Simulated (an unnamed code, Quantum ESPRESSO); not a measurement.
# Fe: work function by face, part 3 of 7

Which face of Fe holds its electrons most tightly, and does packing explain the order?

Quantum ESPRESSO 7.5; plane-wave DFT, PBE, GBRV ultrasoft pseudopotentials; geometry and cross-check by the unnamed code with PAW datasets.

So far. Step 2 (Geometry from the unnamed code of (110)): The relaxation lowers the energy by 3 meV an atom. Held were the atoms numbered 3, 4 and 5; the forces quoted are those on the free ones.

### Step 5. SCF with pw.x of (110), LDA

The same atoms under a second functional.

Level of this step: plane-wave DFT, LDA, GBRV ultrasoft pseudopotentials (Quantum ESPRESSO 7.5).

110.lda.in reads:

```
&control
  prefix = '110.lda'
  outdir = './out'
  pseudo_dir = './pseudo'
  calculation = 'scf'
  tprnfor = .true.
/
&system
  ibrav = 0
  nat = 7
  ntyp = 1
  ecutwfc = 40
  ecutrho = 200
  occupations = 'smearing'
  smearing = 'mv'
  degauss = 0.02
  nspin = 2
  starting_magnetization(1) = 0.42
/
&electrons
  conv_thr = 1e-07
  mixing_beta = 0.4
  electron_maxstep = 120
  mixing_mode = 'local-TF'
/
ATOMIC_SPECIES
  Fe  55.8450  fe_lda_v1.5.uspp.F.UPF
CELL_PARAMETERS angstrom
  2.02939646200000 -1.43500000000000 0.00000000000000
  2.02939646200000 1.43500000000000 0.00000000000000
  0.00000000000000 0.00000000000000 28.17637877200000
ATOMIC_POSITIONS crystal
  Fe  0.000000000000 0.000000000000 0.287385427673
  Fe  0.500000000000 0.500000000000 0.357299332315
  Fe  0.000000000000 0.000000000000 0.427975256200
  Fe  0.500000000000 0.500000000000 0.500000000000
  Fe  0.000000000000 0.000000000000 0.572024743800
  Fe  0.500000000000 0.500000000000 0.642700601763
  Fe  0.000000000000 0.000000000000 0.712614468973
K_POINTS automatic
  12 12 1 0 0 0
```

Started as:

```
$ OMP_NUM_THREADS=1 mpirun -n 4 pw.x -nk 4 -in 110.lda.in > 110.lda.out
```

Numbers of over 12 decimals in the logs are rounded to 6 here.

The program printed:

```text
[banner, memory and clock lines left out]
Program PWSCF v.7.5 starts
[...]
Message from routine setup:
[...]
number of electrons       =       112.00
     number of Kohn-Sham states=           67
     kinetic-energy cutoff     =      40.0000  Ry
     charge density cutoff     =     200.0000  Ry
[...]
number of k points=    43  Marzari-Vanderbilt smearing, width (Ry)=  0.0200
[...]
Dense  grid:    53007 G-vectors     FFT dimensions: (  24,  24, 240)
[...]
negative rho (up, down):  2.697E-04 1.102E-04
     Starting wfcs are   91 randomized atomic wfcs
[...]
negative rho (up, down):  1.554E-02 8.616E-03
[...]
estimated scf accuracy    <      18.60246918 Ry
     total magnetization       =    20.29 Bohr mag/cell
     absolute magnetization    =    20.93 Bohr mag/cell
[...]
negative rho (up, down):  2.271E-02 1.704E-02
[...]
estimated scf accuracy    <       4.49616965 Ry
     total magnetization       =    19.96 Bohr mag/cell
     absolute magnetization    =    20.44 Bohr mag/cell
[...]
negative rho (up, down):  1.871E-02 1.485E-02
[...]
estimated scf accuracy    <       1.38635965 Ry
     total magnetization       =    18.28 Bohr mag/cell
     absolute magnetization    =    18.77 Bohr mag/cell
[...]
negative rho (up, down):  1.554E-02 1.304E-02
[...]
estimated scf accuracy    <       0.67266013 Ry
     total magnetization       =    18.43 Bohr mag/cell
     absolute magnetization    =    19.01 Bohr mag/cell
[...]
negative rho (up, down):  9.231E-03 8.912E-03
[...]
estimated scf accuracy    <       0.25281638 Ry
     total magnetization       =    18.34 Bohr mag/cell
     absolute magnetization    =    18.99 Bohr mag/cell
[...]
negative rho (up, down):  7.455E-03 7.330E-03
[...]
estimated scf accuracy    <       0.05477878 Ry
     total magnetization       =    17.34 Bohr mag/cell
     absolute magnetization    =    18.00 Bohr mag/cell
[...]
negative rho (up, down):  7.411E-03 7.287E-03
[...]
estimated scf accuracy    <       0.06069124 Ry
     total magnetization       =    16.84 Bohr mag/cell
     absolute magnetization    =    17.45 Bohr mag/cell
[...]
negative rho (up, down):  6.819E-03 6.740E-03
[...]
estimated scf accuracy    <       0.04727917 Ry
     total magnetization       =    16.84 Bohr mag/cell
     absolute magnetization    =    17.44 Bohr mag/cell
[...]
negative rho (up, down):  5.166E-03 5.198E-03
[...]
estimated scf accuracy    <       0.02365729 Ry
     total magnetization       =    16.71 Bohr mag/cell
     absolute magnetization    =    17.29 Bohr mag/cell
[...]
negative rho (up, down):  4.898E-03 4.916E-03
[...]
estimated scf accuracy    <       0.00353077 Ry
     total magnetization       =    16.36 Bohr mag/cell
     absolute magnetization    =    16.89 Bohr mag/cell
[...]
negative rho (up, down):  4.279E-03 4.278E-03
[...]
estimated scf accuracy    <       0.00234606 Ry
     total magnetization       =    16.36 Bohr mag/cell
     absolute magnetization    =    16.87 Bohr mag/cell
[...]
negative rho (up, down):  3.781E-03 3.761E-03
[...]
estimated scf accuracy    <       0.00159887 Ry
     total magnetization       =    16.35 Bohr mag/cell
     absolute magnetization    =    16.84 Bohr mag/cell
[...]
negative rho (up, down):  3.262E-03 3.284E-03
[...]
estimated scf accuracy    <       0.00029373 Ry
     total magnetization       =    16.39 Bohr mag/cell
     absolute magnetization    =    16.88 Bohr mag/cell
[...]
negative rho (up, down):  1.616E-03 1.816E-03
[...]
estimated scf accuracy    <       0.00029415 Ry
     total magnetization       =    16.42 Bohr mag/cell
     absolute magnetization    =    16.90 Bohr mag/cell
[...]
negative rho (up, down):  8.956E-04 1.153E-03
[...]
estimated scf accuracy    <       0.00072784 Ry
     total magnetization       =    16.38 Bohr mag/cell
     absolute magnetization    =    16.86 Bohr mag/cell
[...]
negative rho (up, down):  5.770E-04 8.389E-04
[...]
estimated scf accuracy    <       0.00030676 Ry
     total magnetization       =    16.40 Bohr mag/cell
     absolute magnetization    =    16.88 Bohr mag/cell
[...]
negative rho (up, down):  5.501E-04 8.115E-04
[...]
estimated scf accuracy    <       0.00000579 Ry
     total magnetization       =    16.43 Bohr mag/cell
     absolute magnetization    =    16.91 Bohr mag/cell
[...]
negative rho (up, down):  5.569E-04 8.189E-04
[...]
estimated scf accuracy    <       0.00000516 Ry
     total magnetization       =    16.43 Bohr mag/cell
     absolute magnetization    =    16.91 Bohr mag/cell
[...]
negative rho (up, down):  5.516E-04 8.122E-04
[...]
estimated scf accuracy    <       0.00000226 Ry
     total magnetization       =    16.42 Bohr mag/cell
     absolute magnetization    =    16.90 Bohr mag/cell
[...]
negative rho (up, down):  5.593E-04 8.206E-04
[...]
estimated scf accuracy    <       0.00000085 Ry
     total magnetization       =    16.42 Bohr mag/cell
     absolute magnetization    =    16.90 Bohr mag/cell
[...]
negative rho (up, down):  5.659E-04 8.277E-04
[...]
estimated scf accuracy    <       0.00000014 Ry
     total magnetization       =    16.42 Bohr mag/cell
     absolute magnetization    =    16.90 Bohr mag/cell
[...]
negative rho (up, down):  5.659E-04 8.281E-04
[...]
estimated scf accuracy    <       0.00000021 Ry
     total magnetization       =    16.42 Bohr mag/cell
     absolute magnetization    =    16.90 Bohr mag/cell
[...]
negative rho (up, down):  5.714E-04 8.339E-04
[...]
estimated scf accuracy    <       0.00000017 Ry
     total magnetization       =    16.42 Bohr mag/cell
     absolute magnetization    =    16.90 Bohr mag/cell
[...]
negative rho (up, down):  5.745E-04 8.373E-04
[...]
the Fermi energy is     6.1342 ev
!    total energy              =   -1751.94869151 Ry
     estimated scf accuracy    <       0.00000006 Ry
     smearing contrib. (-TS)   =       0.00772877 Ry
     internal energy E=F+TS    =   -1751.95642028 Ry
[...]
one-electron contribution =  -18041.29268940 Ry
     hartree contribution      =    9038.62782801 Ry
     xc contribution           =    -201.54879937 Ry
     ewald contribution        =    7452.25724048 Ry
     total magnetization       =    16.42 Bohr mag/cell
     absolute magnetization    =    16.90 Bohr mag/cell
     convergence has been achieved in  24 iterations
     negative rho (up, down):  5.745E-04 8.373E-04
[...]
Total force =     0.038812     Total SCF correction =     0.002215
[...]
```

This step gave:

| Item | Value |
| --- | --- |
| free energy | -23836.4763 eV |
| Fermi energy | 6.134 eV |
| magnetization | 16.42 μB |
| absolute magnetization | 16.9 μB |
| site moments | 2.551, 2.293, 2.233, 2.244, 2.233, 2.293, 2.551 μB |

### Step 6. Potential by pp.x of (110)

110.lda.pot.in reads:

```
&inputpp
  prefix = '110.lda'
  outdir = './out'
  filplot = '110.lda.pot.dat'
  plot_num = 11
/
```

Started as:

```
$ OMP_NUM_THREADS=1 mpirun -n 4 pp.x -in 110.lda.pot.in > 110.lda.pot.out
```

Numbers from this step:

```
work function of the upper face                                       : 5.068 eV
slope of the potential above                                          : 1.83e-4 eV/Å
upper vacuum line continued to the top atoms, over the Fermi level    : 5.067 eV
work function of the lower face                                       : 5.067 eV
slope of the potential below                                          : -2.56e-4 eV/Å
lower vacuum line continued to the bottom atoms, over the Fermi level : 5.066 eV
```

On (110) the work function under LDA lies +0.32 eV from PBE's.

### Step 7. Relaxation with the unnamed code of (100)

Level of this step: plane-wave DFT, PBE, unnamed-code PAW (unnamed code).

System of this step: Fe(100), 5 layers. The cell holds 5 atoms: 5 Fe. Its edges and angles: a = 2.870 Å, b = 2.870 Å, c = 21.740 Å, α = 90.0°, β = 90.0°, γ = 90.0°. It derives from Fe. Vacuum lies along c.

input.yaml reads:

```yaml
crystal:
  lattice:
    - [2.87, 0.0, 0.0]
    - [0.0, 2.87, 0.0]
    - [0.0, 0.0, 21.74]
  atoms:
    - { symbol: Fe, position: [0.0, 0.0, 0.3679852806], spin: 2.5 }
    - { symbol: Fe, position: [0.5, 0.5, 0.4339926403], spin: 2.5 }
    - { symbol: Fe, position: [0.0, 0.0, 0.5], spin: 2.5 }
    - { symbol: Fe, position: [0.5, 0.5, 0.5660073597], spin: 2.5 }
    - { symbol: Fe, position: [0.0, 0.0, 0.6320147194], spin: 2.5 }
magnetization:
  spin_polarized: true
kpoints:
  mp_grid: { grid: [10, 10, 1] }
hamiltonian:
  xc: pbe
scf:
  occupations: { method: fermi_dirac, width: 0.1 }
  convergence: { dr2_threshold: 1.0e-08 }
efield:
  axis: 3
  dipole_correction: true
  ramp_position: 0.97
  ramp_width: 0.04
relax:
  f_tol: 0.01
  constraints: [{ sites: [2] }]
output:
  write_potential: true
  write_density: true
  volumetric_format: npy
```

Started as:

```
$ dft run input.yaml --threads 4 --pin off --max-ram 16384MiB --backend cpu --events-out ev --progress --plain --runs-dir out
```

The program printed:

```text
[...]
Crystal: 5 atoms, lattice volume = 179.070 Å³
Basis set: ecut = 420 eV, 3509 PW (Γ), exchange–correlation on 40×40×300 points (8 copies of the dense FFT grid, shifted against one another)
Bands: 56, of which v1, the nominal top of the filled ones, is band 40 counted from 1 (39 counted from 0)
Symmetry: 8 space group operations
k-points: 21 of 100
[...]
Starting moments: Σ|m| = 12.5 μB on 5 of 5 sites
[...]
SCF iter   1: F=—  HF=-22399.020125 eV  |F-HF|=—  |Δ(HF+E_count)|=         —  Δρ=4.57e-2 (↑1.89e-2 ↓4.57e-2)  dr2=1.35e1  dr2_m=1.15e0  M=12.631 μB ∫|m|=12.766 μB  β_m=1.00  ethr=3.10e-3  p=0.000 e·Å  D=5.21e-8 V/Å  ΔV_dip=-0.00 eV  dr2_dipole=7.19e-10  V_vac-E_F(+/−)=7.33/7.33 eV  ⟨swp⟩=10.5  Hψ=11837  notcnv=0  defer=24
[...]
SCF iter  15: F=-22399.880314 eV  HF=-22399.880314 eV  |F-HF|=3.54e-9  |Δ(HF+E_count)|=   1.06e-9  Δρ=9.31e-7 (↑5.86e-7 ↓9.31e-7)  dr2=4.05e-9  dr2_m=2.10e-10  M=13.340 μB ∫|m|=13.921 μB  ethr=1.04e-11  p=0.000 e·Å  D=5.55e-7 V/Å  ΔV_dip=-0.00 eV  dr2_dipole=6.57e-11  V_vac-E_F(+/−)=3.84/3.84 eV  ⟨swp⟩=6.6  Hψ=13352  notcnv=0
SCF 1 converged in 15 iterations: F = -22399.880314 eV  dr2 = 4.05e-9
[...]
relax step   1: F+E_penalty+E_count = -22399.88031430 eV  Δ(F+E_penalty+E_count) = +0.000e0 eV  max|allowed force component| = 4.526e-1 eV/Å  Δτ_max = 0.0000 Å  (15 SCF iters, accepted)
[...]
SCF iter  12: F=-22399.909760 eV  HF=-22399.909760 eV  |F-HF|=4.11e-10  |Δ(HF+E_count)|=  1.56e-10  Δρ=3.69e-7 (↑2.28e-7 ↓3.69e-7)  dr2=6.41e-10  dr2_m=1.66e-11  M=13.249 μB ∫|m|=13.807 μB  ethr=5.00e-12  p=0.000 e·Å  D=6.27e-7 V/Å  ΔV_dip=-0.00 eV  dr2_dipole=1.17e-14  V_vac-E_F(+/−)=3.84/3.84 eV  ⟨swp⟩=6.5  Hψ=12018  notcnv=0
SCF 2 converged in 12 iterations: F = -22399.909760 eV  dr2 = 6.41e-10
[...]
relax step   2: F+E_penalty+E_count = -22399.90976039 eV  Δ(F+E_penalty+E_count) = -2.945e-2 eV  max|allowed force component| = 2.533e-1 eV/Å  Δτ_max = 0.0443 Å  (12 SCF iters, accepted)
SCF iter   1: F=—  HF=-22399.912506 eV  |F-HF|=—  |Δ(HF+E_count)|=         —  Δρ=4.64e-3 (↑3.80e-3 ↓4.64e-3)  dr2=2.47e-2  dr2_m=2.66e-2  M=13.185 μB ∫|m|=13.724 μB  β_m=1.00  ethr=3.89e-4  p=0.000 e·Å  D=1.50e-8 V/Å  ΔV_dip=-0.00 eV  dr2_dipole=1.80e-10  V_vac-E_F(+/−)=3.83/3.83 eV  ⟨swp⟩=4.7  Hψ=5969  notcnv=0  defer=105
[...]
SCF iter  12: F=-22399.921709 eV  HF=-22399.921709 eV  |F-HF|=6.80e-10  |Δ(HF+E_count)|=  3.89e-10  Δρ=3.21e-7 (↑3.21e-7 ↓2.51e-7)  dr2=5.27e-10  dr2_m=2.02e-11  M=13.162 μB ∫|m|=13.697 μB  ethr=1.00e-12  p=0.000 e·Å  D=2.10e-7 V/Å  ΔV_dip=-0.00 eV  dr2_dipole=6.78e-13  V_vac-E_F(+/−)=3.85/3.85 eV  ⟨swp⟩=5.8  Hψ=12674  notcnv=0
SCF 3 converged in 12 iterations: F = -22399.921709 eV  dr2 = 5.27e-10
relax step   3: F+E_penalty+E_count = -22399.92170938 eV  Δ(F+E_penalty+E_count) = -1.195e-2 eV  max|allowed force component| = 2.268e-2 eV/Å  Δτ_max = 0.0478 Å  (12 SCF iters, accepted)
SCF iter   1: F=—  HF=-22399.921730 eV  |F-HF|=—  |Δ(HF+E_count)|=         —  Δρ=3.40e-4 (↑3.17e-4 ↓3.40e-4)  dr2=1.12e-4  dr2_m=1.58e-4  M=13.168 μB ∫|m|=13.704 μB  β_m=1.00  ethr=1.96e-6  p=0.000 e·Å  D=2.74e-7 V/Å  ΔV_dip=-0.00 eV  dr2_dipole=1.27e-11  V_vac-E_F(+/−)=3.86/3.86 eV  ⟨swp⟩=3.1  Hψ=4774  notcnv=0  defer=103
[...]
SCF iter   9: F=-22399.921797 eV  HF=-22399.921797 eV  |F-HF|=5.99e-9  |Δ(HF+E_count)|=   1.28e-9  Δρ=1.17e-6 (↑8.29e-7 ↓1.17e-6)  dr2=6.36e-9  dr2_m=1.02e-10  M=13.169 μB ∫|m|=13.706 μB  ethr=5.20e-12  p=0.000 e·Å  D=2.50e-7 V/Å  ΔV_dip=-0.00 eV  dr2_dipole=1.37e-14  V_vac-E_F(+/−)=3.85/3.85 eV  ⟨swp⟩=6.6  Hψ=12903  notcnv=0
SCF 4 converged in 9 iterations: F = -22399.921797 eV  dr2 = 6.36e-9
relax step   4: F+E_penalty+E_count = -22399.92179706 eV  Δ(F+E_penalty+E_count) = -8.767e-5 eV  max|allowed force component| = 2.745e-4 eV/Å  Δτ_max = 0.0038 Å  (9 SCF iters, accepted)
NSCF: frozen V_eff on 21 k-points
[...]
SCF converged after 9 iterations
Magnetization: 13.1694 μB (46.5847 up, 33.4153 down)
Absolute magnetization: 13.7067 μB (∫|ρ↑−ρ↓|, with the PAW one-centre terms)
[...]
Per-site moments (μB) at R_I (Å): [(2.922686, 1.004804), (2.313481, 1.004804), (2.532132, 1.025151), (2.313482, 1.004804), (2.922686, 1.004804)]
Free energy (F): -22399.921797 eV
[...]
Internal energy: -22399.742488 eV  (E = F + TS)
E sigma→0 (E₀):  -22399.832142 eV
Entropy (-TS):   -0.179309 eV (-35.862 meV/atom)
Fermi energy:    3.434061 eV
Dipole field:    D = 0.000000 V/Å  (p = 0.000000 e·Å, saw-weighted, corrected)
Work function:   Φ+ = 3.8523 eV   Φ− = 3.8523 eV
[...]
--- Forces (eV/Å), atoms counted from 1 ---
  atom   1  Fe     0.00000000     0.00000000     0.00025321
  atom   2  Fe    -0.00000000     0.00000000     0.00027393
  atom   3  Fe     0.00000000     0.00000000     0.00000183
  atom   4  Fe    -0.00000000     0.00000000    -0.00027453
  atom   5  Fe     0.00000000     0.00000000    -0.00025465
  max |Σ_I F_I| component: 2.11e-7 eV/Å
--- Band table (eV; the first three rows and the last of 42) ---
  k-point 0 ↑: bands = [... 36 lower, 1.3527, 1.4607, 1.5415, 1.8902, 2.0340, 2.0879, 2.0879, 2.4726, ... 12 higher]
  k-point 1 ↑: bands = [... 36 lower, 1.5233, 1.5802, 1.5955, 1.7490, 2.0505, 2.0776, 2.3910, 2.4503, ... 12 higher]
  k-point 2 ↑: bands = [... 36 lower, 1.6462, 1.7340, 1.8216, 1.9968, 2.0624, 2.0807, 2.4779, 2.4823, ... 12 higher]
  k-point 20 ↓: bands = [... 36 lower, 4.7657, 5.1059, 5.2453, 5.2636, 5.2696, 5.3299, 5.3484, 5.4166, ... 12 higher]
--- Relaxed structure (4 steps of the walk, 4 accepted, 0 SCFs on fresh bases) ---
  F+E_penalty+E_count = -22399.92179706 eV   max|allowed force component| = 2.745e-4 eV/Å
  atoms:
    - { symbol: Fe, position: [0, 0.0, 0.372043] }
    - { symbol: Fe, position: [0.5, 0.5, 0.434015] }
    - { symbol: Fe, position: [0.0, 0.0, 0.500000] }
    - { symbol: Fe, position: [0.5, 0.5, 0.565985] }
    - { symbol: Fe, position: [0, 0.0, 0.627957] }
```

It took 57 s on 4 threads; peak memory 0.69 GiB; 3.6 min of CPU time.

Step by step:

```csv
step,energy less that of the first step (eV),largest force component (eV/Å)
1,0.0000,0.4526
2,-0.0294,0.2533
3,-0.0414,0.0227
4,-0.0415,0.0003
```

Forces are held to the 8 operations that the run works with; a distortion that breaks them can't arise in this run.

The atoms that moved most (Å):

```
atom     dx     dy      dz  length
 Fe1  0.000  0.000   0.088   0.088
 Fe5  0.000  0.000  -0.088   0.088
```

The relaxed structure:

```xyz
5
Lattice="2.8700 0.0000 0.0000 0.0000 2.8700 0.0000 0.0000 0.0000 21.7400" Properties=species:S:1:pos:R:3
Fe    0.0000    0.0000    8.0882
Fe    1.4350    1.4350    9.4355
Fe    0.0000    0.0000   10.8700
Fe    1.4350    1.4350   12.3045
Fe    0.0000    0.0000   13.6518
```

The relaxation lowers the energy by 8 meV an atom. Held were the atoms numbered 3; the forces quoted are those on the free ones.

This step gave:

```
free energy                     : -22399.9218 eV
energy at zero smearing         : -22399.8321 eV
smearing term TS                : 0.1793 eV
Fermi energy                    : 3.434 eV
magnetization                   : 13.17 μB
absolute magnetization          : 13.71 μB
site moments                    : 2.923, 2.313, 2.532, 2.313, 2.923 μB
symmetry operations             : 8
work function of the upper face : 3.852 eV
work function of the lower face : 3.852 eV
dipole along the normal         : 4.12e-7 e·Å
```

(Part 3 of 7 ends here.)

[Logs are printed without paths, hosts, clocks, repeated set-up lines and the standing remarks that a program may print on its own settings, such as how far it seeks lower states.]

[Hosts, paths, dates, database ids (printed as entryN), source tags and the programs' standing remarks are cut or masked in the printed files.]

[Maps of the electrostatic potential energy from the unnamed code leave out the sawtooth potential of an applied field or a dipole correction, so their vacuum need not be flat; planar profiles and work functions include it.]
